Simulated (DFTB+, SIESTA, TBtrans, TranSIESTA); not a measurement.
**1,4-benzenediamine between two C chains: electron transport**

Aim: how much does the transmission of 1,4-benzenediamine between two C chains hang on the level of theory, and what does each level cost? The current runs along the third cell vector; the first and last atoms are layers of the leads.

Calculated with SIESTA 5.4.2, TranSIESTA 5.4.2, TBtrans 5.4.2, DFTB+ 25.1 with libNEGF and DFTB+ 25.1; PBE, numerical atomic orbitals (DZP), PseudoDojo norm-conserving files converted to PSML; other levels are named step by step, in the first sound run; inputs show where later runs differ.

Most raw output is cut from this account.

## (1) The starting structure

The cell holds 32 atoms: 22 C, 8 H and 2 N. Its edges and angles: a = 10.798 Å, b = 9.000 Å, c = 26.964 Å, α = 90.0°, β = 90.0°, γ = 90.0°. Regions: left electrode layer, 6 atoms (6 C); scattering region, 20 atoms (10 C, 8 H and 2 N); right electrode layer, 6 atoms (6 C). Vacuum lies along a and b. The structure's axis is c.

Structure file:

```xyz
32
Lattice="10.7977 0.0000 0.0000 0.0000 9.0000 0.0000 0.0000 0.0000 26.9639" Properties=species:S:1:pos:R:3
C     5.3989    4.5000    0.6400
C     5.3989    4.5000    1.9200
C     5.3989    4.5000    3.2000
C     5.3989    4.5000    4.4800
C     5.3989    4.5000    5.7600
C     5.3989    4.5000    7.0400
C     5.3989    4.5000    8.3200
C     5.3989    4.5000    9.6000
H     4.5558    3.2610   10.4686
H     6.2419    3.2610   10.4686
N     5.3989    3.7314   10.7821
C     5.3989    4.0350   12.1480
H     7.5477    4.1511   12.3062
H     3.2500    4.1511   12.3062
C     6.5977    4.2903   12.8143
C     4.2000    4.2903   12.8143
C     6.5977    4.7097   14.1496
C     4.2000    4.7097   14.1496
H     7.5477    4.8489   14.6577
H     3.2500    4.8489   14.6577
C     5.3989    4.9650   14.8159
N     5.3989    5.2686   16.1818
H     6.2419    5.7390   16.4953
H     4.5558    5.7390   16.4953
C     5.3989    4.5000   17.3639
C     5.3989    4.5000   18.6439
C     5.3989    4.5000   19.9239
C     5.3989    4.5000   21.2039
C     5.3989    4.5000   22.4839
C     5.3989    4.5000   23.7639
C     5.3989    4.5000   25.0439
C     5.3989    4.5000   26.3239
```

## (2) The electrode

First the electrode alone: a periodic run of one principal layer, saved for the self-energies. Its Fermi level is the reference for all that follows.

ELEC.fdf reads:

```
SystemLabel ELEC
NumberOfAtoms 6
NumberOfSpecies 3
%block ChemicalSpeciesLabel
  1 6 C
  2 1 H
  3 7 N
%endblock ChemicalSpeciesLabel
LatticeConstant 1.0 Ang
%block LatticeVectors
  10.797708 0.000000 0.000000
  0.000000 9.000000 0.000000
  0.000000 0.000000 7.680000
%endblock LatticeVectors
AtomicCoordinatesFormat Ang
%block AtomicCoordinatesAndAtomicSpecies
  5.398854 4.500000 0.640000 1
  5.398854 4.500000 1.920000 1
  5.398854 4.500000 3.200000 1
  5.398854 4.500000 4.480000 1
  5.398854 4.500000 5.760000 1
  5.398854 4.500000 7.040000 1
%endblock AtomicCoordinatesAndAtomicSpecies
XC.Functional GGA
XC.Authors PBE
PAO.BasisSize DZP
PAO.EnergyShift 0.01 Ry
PAO.SplitNorm 0.15
Mesh.Cutoff 300 Ry
ElectronicTemperature 300 K
Spin non-polarized
MaxSCFIterations 200
SCF.MustConverge true
SCF.DM.Tolerance 0.0001
SCF.H.Tolerance 0.001 eV
SCF.Mixer.Method Pulay
SCF.Mixer.Weight 0.1
SCF.Mixer.History 10
WriteMullikenPop 1
%block kgrid.MonkhorstPack
  1 0 0 0.0
  0 1 0 0.0
  0 0 40 0.0
%endblock kgrid.MonkhorstPack
Diag.ParallelOverK true
TS.HS.Save true
```

Launch:

```sh
> OMP_NUM_THREADS=1 siesta ELEC.fdf > dzp.lead.out
```

The job ended after 11 s (1 MPI rank of Intel Xeon Platinum 8559C (Emerald Rapids), shared host; peak memory 0.31 GiB).

Numbers from this step:

| Item | Value |
| --- | --- |
| free energy | -974.2670 eV |
| Fermi energy | -4.834 eV |
| orbitals | 78 |
| largest coupling past the next principal layer | 0 eV |

SIESTA lists orbital radii in bohr. The longest on the lead's atoms, 5.44 bohr, is 2.88 Å, so two such orbitals overlap up to 5.75 Å; the nearest atoms of layers two apart are 8.96 Å apart. The projectors of the pseudopotentials let the Hamiltonian reach a little farther than the overlap.

A principal layer may touch only the next one. The stored Hamiltonian has no element past the next layer.

## (3) The junction at zero bias, case PBE, DZP

This step: PBE, numerical atomic orbitals (DZP), PseudoDojo norm-conserving files converted to PSML; open system by non-equilibrium Green functions (TranSIESTA 5.4.2).

Now the junction itself. A periodic cycle gives a start, then the density is found from Green functions with open boundaries, summed on a complex contour that starts below the deepest valence shell.

DEV.fdf reads:

```
SystemLabel DEV
NumberOfAtoms 32
NumberOfSpecies 3
%block ChemicalSpeciesLabel
  1 6 C
  2 1 H
  3 7 N
%endblock ChemicalSpeciesLabel
LatticeConstant 1.0 Ang
%block LatticeVectors
  10.797708 0.000000 0.000000
  0.000000 9.000000 0.000000
  0.000000 0.000000 26.963909
%endblock LatticeVectors
AtomicCoordinatesFormat Ang
%block AtomicCoordinatesAndAtomicSpecies
  5.398854 4.500000 0.640000 1
  5.398854 4.500000 1.920000 1
  5.398854 4.500000 3.200000 1
  5.398854 4.500000 4.480000 1
  5.398854 4.500000 5.760000 1
  5.398854 4.500000 7.040000 1
  5.398854 4.500000 8.320000 1
  5.398854 4.500000 9.600000 1
  4.555805 3.260964 10.468643 2
  6.241898 3.260961 10.468644 2
  5.398852 3.731379 10.782083 3
  5.398853 4.034995 12.147967 1
  7.547705 4.151060 12.306196 2
  3.250000 4.151062 12.306197 2
  6.597740 4.290317 12.814317 1
  4.199966 4.290319 12.814318 1
  6.597741 4.709682 14.149591 1
  4.199967 4.709684 14.149591 1
  7.547706 4.848942 14.657711 2
  3.250002 4.848942 14.657713 2
  5.398854 4.965006 14.815942 1
  5.398855 5.268621 16.181826 3
  6.241902 5.739037 16.495266 2
  4.555809 5.739039 16.495266 2
  5.398854 4.500000 17.363909 1
  5.398854 4.500000 18.643909 1
  5.398854 4.500000 19.923909 1
  5.398854 4.500000 21.203909 1
  5.398854 4.500000 22.483909 1
  5.398854 4.500000 23.763909 1
  5.398854 4.500000 25.043909 1
  5.398854 4.500000 26.323909 1
%endblock AtomicCoordinatesAndAtomicSpecies
XC.Functional GGA
XC.Authors PBE
PAO.BasisSize DZP
PAO.EnergyShift 0.01 Ry
PAO.SplitNorm 0.15
Mesh.Cutoff 300 Ry
ElectronicTemperature 300 K
Spin non-polarized
MaxSCFIterations 200
SCF.MustConverge true
SCF.DM.Tolerance 0.002
SCF.H.Tolerance 0.03 eV
TS.SCF.DM.Tolerance 0.0001
TS.SCF.H.Tolerance 2.205e-04 Ry
SCF.Mixer.Method Pulay
SCF.Mixer.Weight 0.1
SCF.Mixer.History 10
WriteMullikenPop 1
%block kgrid.MonkhorstPack
  1 0 0 0.0
  0 1 0 0.0
  0 0 6 0.0
%endblock kgrid.MonkhorstPack
%block TS.Elecs
  Left
  Right
%endblock TS.Elecs
%block TS.Elec.Left
  HS ELEC.TSHS
  chemical-potential Left
  semi-inf-direction -A3
  electrode-position 1
  bulk true
  Eta 0.0001 eV
  Out-of-core true
  tbt.Out-of-core false
%endblock TS.Elec.Left
%block TS.Elec.Right
  HS ELEC.TSHS
  chemical-potential Right
  semi-inf-direction +A3
  electrode-position end -1
  bulk true
  Eta 0.0001 eV
  Out-of-core true
  tbt.Out-of-core false
%endblock TS.Elec.Right
%block TS.ChemPots
  Left
  Right
%endblock TS.ChemPots
%block TS.ChemPot.Left
  mu V/2
  contour.eq
    begin
      C-Left
      T-Left
    end
%endblock TS.ChemPot.Left
%block TS.Contour.C-Left
  part circle
  from -40.0 eV + V/2 to -10 kT + V/2
  points 25
  method g-legendre
%endblock TS.Contour.C-Left
%block TS.Contour.T-Left
  part tail
  from prev to inf
  points 10
  method g-fermi
%endblock TS.Contour.T-Left
%block TS.ChemPot.Right
  mu -V/2
  contour.eq
    begin
      C-Right
      T-Right
    end
%endblock TS.ChemPot.Right
%block TS.Contour.C-Right
  part circle
  from -40.0 eV - V/2 to -10 kT - V/2
  points 25
  method g-legendre
%endblock TS.Contour.C-Right
%block TS.Contour.T-Right
  part tail
  from prev to inf
  points 10
  method g-fermi
%endblock TS.Contour.T-Right
TS.Elecs.Neglect.Principal true
TS.Contours.Eq.Pole 2.5 eV
%block TS.Contours.nEq
  neq
%endblock TS.Contours.nEq
%block TS.Contour.nEq.neq
  part line
  from -|V|/2 - 5 kT to |V|/2 + 5 kT
  delta 0.02 eV
  method mid-rule
%endblock TS.Contour.nEq.neq
Diag.ParallelOverK true
SaveElectrostaticPotential true
DM.UseSaveDM true
SolutionMethod transiesta
TS.Voltage 0 eV
TS.SCF.dQ.Converge false
TS.Contours.nEq.Eta 0.005 eV
```

Launch:

```sh
> OMP_NUM_THREADS=1 siesta DEV.fdf > dzp.scf0.out
```

The job ended after 2.6 min (1 MPI rank; peak memory 0.68 GiB).

Numbers from this step:

| Item | Value |
| --- | --- |
| orbitals | 352 |
| excess charge of the open region | 0.062 e |

The open region is not held to a fixed charge; it ends 0.062 electron over neutrality, which can shift levels. The largest force on an atom between the electrode layers and over 3 Å from them is 2.4 eV/Å, so this geometry lies well off its minimum at this level.

## (4) T(E) at 0 V, case PBE, DZP

This step: PBE, numerical atomic orbitals (DZP), PseudoDojo norm-conserving files converted to PSML; open system by non-equilibrium Green functions (TBtrans 5.4.2).

T(E) comes from the Green function of the saved Hamiltonian with both leads attached, energy by energy.

TBT.fdf reads:

```
TS.Voltage 0 eV
%block TBT.k
  1 0 0 0.0
  0 1 0 0.0
  0 0 1 0.0
%endblock TBT.k
%block TBT.Contour.line
  from -2.0125 eV to 2.0125 eV
  delta 0.025 eV
  method mid-rule
%endblock TBT.Contour.line
TBT.T.Bulk true
TBT.DOS.Gf true
TBT.T.Eig 3
TBT.Elecs.Eta 0.0001 eV
TBT.DOS.A true
TBT.Current.Orb true
%include DEV.fdf
```

Launch:

```sh
> OMP_NUM_THREADS=1 tbtrans TBT.fdf > dzp.tbt0.out
```

Wall time 8.8 s (1 MPI rank); peak memory 0.19 GiB.

Numbers from this step:

| Quantity | Value |
| --- | --- |
| transmission at the Fermi level | 0.2412 |
| open channels of the lead | 2.000 |
| conductance | 0.3350 G₀ |
| thermopower | -93.76 μV/K |

One spin. Transmission against energy, zero at the Fermi level:

```csv
energy (eV),transmission
-2.000,2.8e-5
-1.900,3.3e-5
-1.800,3.8e-5
-1.700,4.5e-5
-1.600,5.4e-5
-1.500,6.4e-5
-1.400,7.8e-5
-1.300,9.6e-5
-1.200,1.2e-4
-1.100,1.5e-4
-1.000,2.0e-4
-0.900,2.8e-4
-0.800,3.9e-4
-0.700,5.6e-4
-0.600,8.6e-4
-0.500,0.00138
-0.400,0.00238
-0.300,0.00452
-0.200,0.0101
-0.100,0.0310
0.000,0.241
0.050,1.01
0.100,0.311
0.200,0.0948
0.300,0.580
0.325,1.02
0.400,0.135
0.500,0.0361
0.600,0.0187
0.700,0.0122
0.800,0.00884
0.900,0.00671
1.000,0.00518
1.100,0.00398
1.200,0.00298
1.300,0.00215
1.400,0.00154
1.500,0.00128
1.600,0.00168
1.700,0.00332
1.800,0.00715
1.900,0.0143
2.000,0.0243
```

Mulliken DOS an atom, one spin over height of the atomic layer and energy from the Fermi level.

Ten even steps from '_' (0.00 states/eV) to '@' (0.78 states/eV), each cell a mean:
```
......________......
......________......
....____________....
....____________....
....____________....
__::____________::__
__::____________::__
__::____________::__
__::____::::____::__
__::__..@@@@..__::__
__--..==++++==..--__
__::____________::__
__::____________::__
__::____________::__
__::____________::__
__::____________::__
__::____________::__
__::____________::__
__::____________::__
__::____________::__
__::____________::__
__::____________::__
```
Columns: height of the atomic layer (Å) from 8.32 to 18.6 (not evenly spaced); rows upwards: energy from the Fermi level (eV) from -2 to 2.

One spin. The open channels of the lead stays at 2.00 for energy from -2 to 2 eV.

The density of states, device has structure finer than the step of the table below, so its rows give means over 0.1 eV, whole bins alone (the curve runs from -2 to 2 eV). Peaks (eV: height): 0.05: 11.2, 0.33: 12.3.

One spin; device region. Density of states, device against energy, zero at the Fermi level; means over each step:

energy (eV), density of states, device (states/eV) and a bar:
```
     -1.9        0.5 
     -1.8        0.5 
     -1.7        0.5 
     -1.6        0.5 
     -1.5        0.5 
     -1.4        0.5 
     -1.3        0.5 
     -1.2        0.5 
     -1.1        0.5 
     -1.0        0.5 
     -0.9        0.5 
     -0.8        0.5 
     -0.7        0.5 
     -0.6        0.5 
     -0.5        0.5 
     -0.4        0.6 
     -0.3        0.6 
     -0.2        0.7 #
     -0.1        1.0 ##
      0.0        4.6 ###################
      0.1        4.8 ####################
      0.2        1.6 #####
      0.3        6.9 ##############################
      0.4        2.6 ##########
      0.5        0.9 ##
      0.6        0.7 #
      0.7        0.7 #
      0.8        0.6 #
      0.9        0.6 #
      1.0        0.7 #
      1.1        0.7 #
      1.2        0.7 #
      1.3        0.7 #
      1.4        0.8 #
      1.5        0.8 #
      1.6        0.9 ##
      1.7        1.0 ##
      1.8        1.1 ###
      1.9        1.3 ####
```

Table of eigenchannel transmission by energy, zero at the Fermi level:

```csv
energy (eV),channel 1,channel 2
-1.300,9.3e-5,2.4e-6
-1.200,1.1e-4,6.1e-6
-1.100,1.4e-4,1.4e-5
-1.000,1.7e-4,2.9e-5
-0.900,2.2e-4,5.7e-5
-0.800,2.8e-4,1.1e-4
-0.700,3.6e-4,2.0e-4
-0.600,4.7e-4,3.9e-4
-0.500,7.5e-4,6.4e-4
-0.400,0.00150,8.8e-4
-0.300,0.00325,0.00127
-0.200,0.00814,0.00193
-0.100,0.0278,0.00315
0.000,0.235,0.00575
0.100,0.298,0.0128
0.200,0.0517,0.0431
0.300,0.557,0.0225
0.400,0.122,0.0134
0.500,0.0268,0.00925
0.600,0.0118,0.00691
0.700,0.00686,0.00537
0.800,0.00459,0.00425
0.900,0.00337,0.00334
1.000,0.00263,0.00255
1.100,0.00214,0.00183
1.200,0.00181,0.00117
1.300,0.00157,5.8e-4
1.400,0.00140,1.4e-4
1.500,0.00127,1.1e-5
1.600,0.00117,5.1e-4
1.700,0.00222,0.00110
1.800,0.00611,0.00104
1.900,0.0133,0.00101
2.000,0.0233,9.8e-4
```

The conductance is 0.335 G0. That is a thermal mean; T at the Fermi level itself gives 0.241 G0. The largest eigenchannels at the Fermi level pass 0.24 and 0.0057. The thermopower is negative, since T(E) rises through the Fermi level. By hand: With G0 = 2e²/h = 77.48 µS, G = 0.335 × 77.48 µS = 26.0 µS, a resistance of 38.5 kΩ. The shot noise follows from the channels: F = ΣT(1 − T)/ΣT = 0.186 / 0.241 = 0.77.

## (5) Self-consistent junction, 0 V, case basis SZ

This step: PBE, numerical atomic orbitals (SZ), PseudoDojo norm-conserving files converted to PSML; open system by non-equilibrium Green functions (TranSIESTA 5.4.2).

Changed here: basis SZ. A smaller basis is cheaper as a rule and a larger one more complete; the conductance shows what that is worth. The electrode was run again at this level first.

Changes to DEV.fdf since step 3:

```diff
@@ -51,3 +51,3 @@
 XC.Authors PBE
-PAO.BasisSize DZP
+PAO.BasisSize SZ
 PAO.EnergyShift 0.01 Ry
```

Launch:

```sh
> OMP_NUM_THREADS=1 siesta DEV.fdf > szp.scf0.out
```

It took 4.5 min on 1 MPI rank; peak memory 0.55 GiB.

Numbers from this step:

```
orbitals                         : 104
excess charge of the open region : 0.0406 e
```

The open region is not held to a fixed charge; it ends 0.041 electron over neutrality, which can shift levels. The largest force on an atom between the electrode layers and over 3 Å from them is 5.8 eV/Å, so this geometry lies far from its minimum at this level.

## (6) Transmission at zero bias, case basis SZ

This step: PBE, numerical atomic orbitals (SZ), PseudoDojo norm-conserving files converted to PSML; open system by non-equilibrium Green functions (TBtrans 5.4.2).

TBT.fdf is that of step 4.

Launch:

```sh
> OMP_NUM_THREADS=1 tbtrans TBT.fdf > szp.tbt0.out
```

It took 1.1 s on 1 MPI rank; peak memory 0.2 GiB.

One spin. Table of transmission by energy, zero at the Fermi level:

```csv
energy (eV),transmission
-2.000,7.2e-6
-1.900,8.1e-6
-1.800,9.0e-6
-1.700,9.9e-6
-1.600,1.1e-5
-1.500,1.2e-5
-1.400,1.3e-5
-1.300,1.5e-5
-1.200,1.7e-5
-1.100,2.0e-5
-1.000,2.6e-5
-0.900,3.6e-5
-0.800,5.4e-5
-0.700,8.8e-5
-0.600,1.5e-4
-0.500,2.9e-4
-0.400,5.8e-4
-0.300,0.00130
-0.200,0.00347
-0.100,0.0137
0.000,0.221
0.025,0.825
0.100,0.0846
0.200,0.0189
0.300,0.0105
0.400,0.0111
0.500,0.111
0.525,0.948
0.600,0.0204
0.700,0.00614
0.800,0.00399
0.900,0.00319
1.000,0.00277
1.100,0.00253
1.200,0.00236
1.300,0.00225
1.400,0.00218
1.500,0.00213
1.600,0.00211
1.700,0.00210
1.800,0.00211
1.900,0.00213
2.000,0.00218
```

The conductance is 0.281 G0, 16 % under that of the case PBE, DZP. That is a thermal mean; T at the Fermi level itself gives 0.221 G0.

## (7) The source contact

This step: DFTB with the mio-1-1 Slater-Koster set, self-consistent charges, non-equilibrium Green functions with a Poisson solver (DFTB+ 25.1 with libNEGF).

Changed here: DFTB, mio. A cheaper Hamiltonian on the same geometry shows what the approximation costs. DFTB+ wants the junction with two more principal layers on either side as contacts, as in geo.gen. Each contact's Hamiltonian, charges and Fermi level come from a bulk run of its two layers; for a wire the k-points stand on the first axis by the program's rule. The drain runs alike.

dftb_in.hsd reads:

```
Geometry = GenFormat {
  <<< "geo.gen"
}
Transport {
  Device {
    AtomRange = 1 32
    FirstLayerAtoms = 1 7 27
  }
  Contact {
    Id = "source"
    AtomRange = 33 44
  }
  Contact {
    Id = "drain"
    AtomRange = 45 56
  }
  Task = ContactHamiltonian {
    ContactId = "source"
  }
}
Hamiltonian = DFTB {
  SCC = Yes
  SccTolerance = 1e-05
  MaxSccIterations = 250
  Mixer = Broyden {
    MixingParameter = 0.05
  }
  SlaterKosterFiles = Type2FileNames {
    Prefix = "skf/"
    Separator = "-"
    Suffix = ".skf"
  }
  MaxAngularMomentum {
    C = "p"
    H = "s"
    N = "p"
  }
  TruncateSKRange = {
    SKMaxDistance [Angstrom] = 5.76
    HardCutoff = Yes
  }
  Filling = Fermi {
    Temperature [K] = 300
  }
  KPointsAndWeights = SupercellFolding {
    24 0 0
    0 1 0
    0 0 1
    0.5 0.0 0.0
  }
}
ParserOptions {
  ParserVersion = 14
}
```

geo.gen reads:

```
56 C
  C H N
   1 1     5.398854     4.500000     0.640000
   2 1     5.398854     4.500000     1.920000
   3 1     5.398854     4.500000     3.200000
   4 1     5.398854     4.500000     4.480000
   5 1     5.398854     4.500000     5.760000
   6 1     5.398854     4.500000     7.040000
   7 1     5.398854     4.500000     8.320000
   8 1     5.398854     4.500000     9.600000
   9 2     4.555805     3.260964    10.468643
  10 2     6.241898     3.260961    10.468644
  11 3     5.398852     3.731379    10.782083
  12 1     5.398853     4.034995    12.147967
  13 2     7.547705     4.151060    12.306196
  14 2     3.250000     4.151062    12.306197
  15 1     6.597740     4.290317    12.814317
  16 1     4.199966     4.290319    12.814318
  17 1     6.597741     4.709682    14.149591
  18 1     4.199967     4.709684    14.149591
  19 2     7.547706     4.848942    14.657711
  20 2     3.250002     4.848942    14.657713
  21 1     5.398854     4.965006    14.815942
  22 3     5.398855     5.268621    16.181826
  23 2     6.241902     5.739037    16.495266
  24 2     4.555809     5.739039    16.495266
  25 1     5.398854     4.500000    17.363909
  26 1     5.398854     4.500000    18.643909
  27 1     5.398854     4.500000    19.923909
  28 1     5.398854     4.500000    21.203909
  29 1     5.398854     4.500000    22.483909
  30 1     5.398854     4.500000    23.763909
  31 1     5.398854     4.500000    25.043909
  32 1     5.398854     4.500000    26.323909
  33 1     5.398854     4.500000    -7.040000
  34 1     5.398854     4.500000    -5.760000
  35 1     5.398854     4.500000    -4.480000
  36 1     5.398854     4.500000    -3.200000
  37 1     5.398854     4.500000    -1.920000
  38 1     5.398854     4.500000    -0.640000
  39 1     5.398854     4.500000   -14.720000
  40 1     5.398854     4.500000   -13.440000
  41 1     5.398854     4.500000   -12.160000
  42 1     5.398854     4.500000   -10.880000
  43 1     5.398854     4.500000    -9.600000
  44 1     5.398854     4.500000    -8.320000
  45 1     5.398854     4.500000    27.603909
  46 1     5.398854     4.500000    28.883909
  47 1     5.398854     4.500000    30.163909
  48 1     5.398854     4.500000    31.443909
  49 1     5.398854     4.500000    32.723909
  50 1     5.398854     4.500000    34.003909
  51 1     5.398854     4.500000    35.283909
  52 1     5.398854     4.500000    36.563909
  53 1     5.398854     4.500000    37.843909
  54 1     5.398854     4.500000    39.123909
  55 1     5.398854     4.500000    40.403909
  56 1     5.398854     4.500000    41.683909
```

Launch:

```sh
> OMP_NUM_THREADS=1 dftb+ > mio11.source.out
```

This step gave:

| Item | Value |
| --- | --- |
| Fermi energy | -4.966 eV |

(Continued in part 2 of 3.)

[Logs are printed without paths, hosts, clocks, repeated set-up lines and the standing remarks that a program may print on its own settings, such as how far it seeks lower states.]

[Hosts, paths, dates, database ids (printed as entryN), source tags and the programs' standing remarks are cut or masked in the printed files.]
